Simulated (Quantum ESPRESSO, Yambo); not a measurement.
Planning a run of Yambo 5.3.0 on WS2 (2H monolayer). The input:

```
HF_and_locXC
gw0
dyson
ppa
em1d
rim_cut
rim_w
RandQpts= 3000000
RandGvec= 100 RL
CUTGeo= "slab z"
RandGvecW= 9 RL
EXXRLvcs= 62 Ry
VXCRLvcs= 248 Ry
Chimod= "HARTREE"
% BndsRnXp
 1 | 79 |
%
NGsBlkXp= 383 RL
% LongDrXp
 1 | 1 | 0 |
%
% GbndRnge
 1 | 79 |
%
DysSolver= "n"
ExtendOut
PPAPntXp= 27.21138 eV
% QPkrange
 7 | 7 | 12 | 15 |
 1 | 1 | 12 | 15 |
%
```

```sh
OMP_NUM_THREADS=2 mpirun -n 4 yambo -F gw7.in -J gw7 -C gw7 > gw7.log
```

The stored states that it reads are on a 6×6×1 mesh. The cell holds 3 atoms: 1 W and 2 S. Cell: a = 3.155 Å, b = 3.155 Å, c = 16.000 Å, α = 90.0°, β = 90.0°, γ = 120.0°. It derives from  (WS2_2h-mono). Vacuum lies along c.

**Question.** Estimate wall time and host memory on 4 MPI ranks of Arm Neoverse V1, shared host.

It took 85 s; on shared hardware allow 42 s to 2.8 min. Peak host memory was 2.1 GiB.

The screening grows as filled bands × empty bands × pairs of k points, times the square of the screening basis for the matrix.

[Paths, hosts, dates, memory and timing lines, banners, echoed tables and standing remarks are left out of the program output.]

[Logs are printed without paths, hosts, clocks, repeated set-up lines and the standing remarks that a program may print on its own settings, such as how far it seeks lower states.]

[Runs of the session that timed out or met a known fault of the program may be left out.]

[Hosts, paths, dates, database ids (printed as entryN), source tags and the programs' standing remarks are cut or masked in the printed files.]

[This study's Quantum ESPRESSO runs used version 7.5.]
